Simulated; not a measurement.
# Band gap of TeWS (2H monolayer) from density functionals to GW, part 2 of 2

What gap does each level of theory give for TeWS (2H monolayer), and in what time?

Density functionals, hybrids and G0W0, plane waves, PAW. Known limits of the many-body steps: finite bands, screening cutoff and k mesh; no spin-orbit coupling in G0W0; screening cutoff under 40 eV in some runs.

So far. Step 2 (PBE on the 6×6×1 mesh): Over mesh and path the gap is 1.347 eV, from k = Γ to k = (0.200, 0.200, 0.000). The least direct gap found is 1.673 eV, at k = (0.333, 0.333, 0.000). On the 6×6×1 mesh alone the same run gives 1.370 eV, so that mesh misses an edge of PBE: 1.370 − 1.347 = +0.023 eV. Step 3 (PBE+SOC on the 6×6×1 mesh): Over mesh and listed points the gap is 1.228 eV, from k = Γ to k = (0.200, 0.200, 0.000). The least direct gap found is 1.418 eV, at k = (0.333, 0.333, 0.000).

### 4. HSE06 on the 6×6×1 mesh

HSE06 mixes in a quarter of exact exchange at short range.

This step: DFT, HSE06, plane waves, PAW; PAW set soft_1.

The input, input.yaml:

```yaml
crystal:
  lattice:
    - [3.3292565399, 0.0, 0.0]
    - [-1.6646282699, 2.8832207392, 0.0]
    - [0.0, 0.0, 30.0]
  atoms:
    - { symbol: W, position: [0.3333333333, 0.6666666667, 0.5071854417] }
    - { symbol: S, position: [0.6666666667, 0.3333333333, 0.5567934964] }
    - { symbol: Te, position: [0.6666666667, 0.3333333333, 0.4432065036] }
  periodic: [true, true, false]
kpoints:
  mp_grid: { grid: [6, 6, 1] }
  band_path:
    path:
      - [0.0, 0.0, 0.0]
      - [0.5, 0.0, 0.0]
      - [0.3333333333, 0.3333333333, 0.0]
      - [0.2, 0.2, 0.0]
    npoints: 1
hamiltonian:
  xc: hse06
  pseudopotentials: { kind: paw, paw: { folder: soft_1 } }
scf:
  occupations: { method: fixed }
  n_extra_bands: 5
output:
  eigenvalues: true
  write_density: true
  write_potential: true
  elf: true
  volumetric_format: npy
```

Started as:

```bash
$ dft run input.yaml --threads 4 --pin off --max-ram 17510MiB --backend cpu --events-out ev --progress --plain --runs-dir out
```

Numbers of over 12 decimals in the logs are rounded to 6 here.

Log:

```text
[...]
davidson cushion auto → on  (no smearing: the cushion is to keep the highest requested band from converging to the state above it; pin scf.eigensolver.cushion to override)
Crystal: 3 atoms, lattice volume = 287.969 Å³
Basis set: ecut = 420 eV, 5705 PW (Γ)
Bands: 23, of which v1, the nominal top of the filled ones, is band 18 counted from 1 (17 counted from 0)
Symmetry: 6 space group operations
[...]
k-points: 7 of 36 (time reversal used)
[...]
k-point 0: bands = [... 14 lower, -8.5437, -6.3626, -6.3626, -5.4262, -1.9758, -1.9758, -1.3115, -0.9278, ... 1 higher]
  k-point 1: bands = [... 14 lower, -8.4798, -7.1752, -6.6543, -5.7586, -2.7778, -2.0431, -2.0092, -0.9919, ... 1 higher]
  k-point 2: bands = [... 14 lower, -8.7925, -7.8986, -6.6412, -6.4370, -3.2549, -2.5964, -1.2928, -0.4637, ... 1 higher]
  k-point 6: bands = [... 14 lower, -9.5726, -9.3591, -7.9670, -5.6593, -3.5050, -2.3550, -1.2910, 0.0808, ... 1 higher]
  the weakly bound empty levels are not read free of the cell's end (exact_exchange)
[key lines of the parts left out:]
Free energy (F): -18274.986436 eV
Fermi energy:    -5.426249 eV
```

Elapsed: 59 s, on 4 threads of Arm Neoverse V2, shared host; peak memory 3.9 GiB.

This step gave:

```
gap                             : 1.836 eV
valence top at                  : Γ
conduction bottom at            : k = (0.200, 0.200, 0.000)
least direct gap                : 2.154 eV
ionisation potential (top face) : 6.187 eV
electron affinity (top face)    : 4.351 eV
exact-exchange fraction         : 0.25
```

Over mesh and listed points the gap is 1.836 eV, from k = Γ to k = (0.200, 0.200, 0.000). The least direct gap found is 2.154 eV, at k = (0.333, 0.333, 0.000). On the 6×6×1 mesh alone the same run gives 1.869 eV, so that mesh misses an edge of HSE06: 1.869 − 1.836 = +0.033 eV. HSE06 against PBE: 1.836 − 1.347 = +0.489 eV, with the same mesh, files and cutoff, and both edges at the same k points. The program's warnings for this run: xc potential rough in thin density.

### 5. G0W0@PBE, 6×6×1 mesh, 342 empty bands, screening to 65 eV, PAW set soft_1 files

G0W0 replaces the xc potential by a self-energy built once from the orbitals of the start. Levels are corrected in the window of bands that the input names, at points of the mesh.

This step: G0W0 on PBE, plane waves, PAW; PAW set soft_1.

The input, input.yaml:

```yaml
crystal:
  lattice:
    - [3.3292565399, 0.0, 0.0]
    - [-1.6646282699, 2.8832207392, 0.0]
    - [0.0, 0.0, 30.0]
  atoms:
    - { symbol: W, position: [0.3333333333, 0.6666666667, 0.5071854417] }
    - { symbol: S, position: [0.6666666667, 0.3333333333, 0.5567934964] }
    - { symbol: Te, position: [0.6666666667, 0.3333333333, 0.4432065036] }
  periodic: [true, true, false]
kpoints:
  mp_grid: { grid: [6, 6, 1] }
hamiltonian:
  xc: pbe
  pseudopotentials: { kind: paw, paw: { folder: soft_1 } }
scf:
  occupations: { method: fixed }
  convergence: { dr2_threshold: 1.0e-10 }
gw:
  n_empty_bands: 342
  ecut_chi: 65.0
  qp_bands: [v2, c2]
  qp_kpoints: band_edges
  screening: { model: contour_deformation }
```

Log:

```text
[...]
Crystal: 3 atoms, lattice volume = 287.969 Å³
Basis set: ecut = 420 eV, 5705 PW (Γ)
Bands: 22, of which v1, the nominal top of the filled ones, is band 18 counted from 1 (17 counted from 0)
Symmetry: 6 space group operations
[...]
k-points: 7 of 36 (time reversal used)
[...]
1    20     -2.3173   -13.2435    -3.9307   -17.7705  0.7243    -1.7076    -1.7211  root
[...]
6    17     -7.2453   -18.8158     2.3294   -16.2028  0.7093    -7.5296    -7.5289  root
     6    18     -5.2909   -17.8059     0.5060   -17.1908  0.7274    -5.4002    -5.3999  root
     6    19     -3.6182   -15.2560    -3.5562   -19.3909  0.7210    -3.0293    -3.0394  root
     6    20     -2.5827   -13.0440    -3.7748   -17.3695  0.7269    -2.0205    -2.0319  root
[key lines of the parts left out:]
SCF converged after 14 iterations
Free energy (F): -18269.138907 eV
Fermi energy:    -5.040482 eV
```

The job ended after 2.3 min (4 threads; peak memory 2.9 GiB).

This step gave:

```yaml
bands_summed: 360
plane_waves_in_the_screening_matrix: 339
g0w0_gap_over_the_corrected_points: 2.031 eV
k_of_the_valence_top: 0, 0, 0
k_of_the_conduction_bottom: 0.1667, 0.1667, 0
starting_gap_on_the_mesh: 1.370 eV
z_at_the_valence_top: 0.7239
z_at_the_conduction_bottom: 0.7366
least_direct_g0w0_gap_over_the_corrected_points: 2.360 eV
```

Over all 7 irreducible mesh points the G0W0 gap is 2.031 eV, from k = Γ to k = (0.167, 0.167, 0.000). The PBE gap of this run on the mesh is 1.370 eV. The two states that bound the G0W0 gap lie that far apart at the start, so the correction of the gap is 2.031 − 1.370 = +0.661 eV.

### 6. All levels together

Each gap is the least one over the points named; times are wall times on shared hosts, not benchmarks. A G0W0 time includes the run's own self-consistent start. Runs with listed points see these and the mesh alone, so an edge that moves elsewhere is missed. Rows marked * are further runs, not shown as steps, whose inputs differ from the G0W0 step on the same start in the columns given; solver thresholds can differ too.

| level | mesh | files, cutoff | bands summed, screening | points | gap (eV) | valence top | conduction bottom | least direct gap (eV) | time |
| --- | --- | --- | --- | --- | --- | --- | --- | --- | --- |
| PBE | 6×6×1 | soft_1 PAW, 420 eV | - | mesh and path | 1.347 | Γ | (0.200, 0.200, 0.000) | 1.673 | 4 s |
| PBE+SOC | 6×6×1 | soft_1 PAW, 420 eV | - | mesh and listed points | 1.228 | Γ | (0.200, 0.200, 0.000) | 1.418 | 13 s |
| HSE06 | 6×6×1 | soft_1 PAW, 420 eV | - | mesh and listed points | 1.836 | Γ | (0.200, 0.200, 0.000) | 2.154 | 59 s |
| G0W0@PBE* | 6×6×1 | soft_1 PAW, 420 eV | 159, 36 eV | all 7 irreducible mesh points | 2.038 | Γ | (0.167, 0.167, 0.000) | 2.380 | 33 s |
| G0W0@PBE | 6×6×1 | soft_1 PAW, 420 eV | 360, 65 eV | all 7 irreducible mesh points | 2.031 | Γ | (0.167, 0.167, 0.000) | 2.360 | 2.3 min |

### 7. Results

```json
{"PBE, over mesh and path": "1.347 eV", "PBE+SOC, over mesh and listed points": "1.228 eV", "HSE06, over mesh and listed points": "1.836 eV", "G0W0@PBE (360 bands, 6×6×1), over all 7 irreducible mesh points": "2.031 eV", "known limits": "finite bands, screening cutoff and k mesh; no spin-orbit coupling in G0W0; screening cutoff under 40 eV in some runs"}
```

In words: The rows run from 1.228 eV (PBE+SOC) to 2.038 eV (G0W0@PBE (159 bands, 6×6×1)). They differ in bands and screening cutoff of G0W0 and the points over which the gap was sought as well as in level, so only pairs that share these are like for like. PBE+SOC against PBE: 1.228 − 1.347 = −0.119 eV, with the same mesh, set of files (read in its fully relativistic form for the spin-orbit run) and cutoff, and both edges at the same k points. The spin-orbit run sees mesh and listed points alone, so its gap is an upper bound: the coupling can move an edge off these points, the more so as this crystal has no centre of inversion, and the change over the zone, its sign included where it is small, is not known. HSE06 against PBE: 1.836 − 1.347 = +0.489 eV, with the same mesh, files and cutoff, and both edges at the same k points. G0W0@PBE (360 bands, 6×6×1) moves the gap of its own start on the mesh by 2.031 − 1.370 = +0.661 eV, between the same two levels. Over mesh and path, PBE puts the conduction bottom at k = (0.200, 0.200, 0.000), where no G0W0 correction was computed. The G0W0 gap over the whole zone is therefore not known from this run; at its settings it can only be equal to or under the 2.031 eV found, and no correction is carried over from another point. For the start itself the gap is 1.347 eV over mesh and path and 1.370 eV on the mesh of the G0W0 run. What spin-orbit coupling does to the G0W0 levels was not computed, so no sum with the G0W0 gap is formed. For G0W0@PBE: from 159 bands and 36 eV to 360 bands and 65 eV the gap moves by 2.031 − 2.038 = −0.007 eV; bands and screening cutoff rise together, so their parts are not told apart. Two runs can't test a law of convergence, so the limit is not known. The G0W0 runs are scalar-relativistic. No pair of G0W0 runs that differ in the mesh alone is shown (6×6×1 is a supercell whose nearest images lie 20 Å apart), so the error from the mesh is not known here. G0W0 is shown with one set of atomic data (soft_1 PAW), so the error from the files is not known here. A screening cutoff under 40 eV is crude: G0W0@PBE with 159 bands at 36 eV.

[Paths, hosts, dates, memory and timing lines, banners, echoed tables and standing remarks are left out of the program output.]

[Logs are printed without paths, hosts, clocks, repeated set-up lines and the standing remarks that a program may print on its own settings, such as how far it seeks lower states.]

[Runs of the session that timed out or met a known fault of the program may be left out.]

[Cells called generated may have been cut or substituted from an entry of the Crystallography Open Database or the Materials Project.]

[Hosts, paths, dates, database ids (printed as entryN), source tags and the programs' standing remarks are cut or masked in the printed files.]
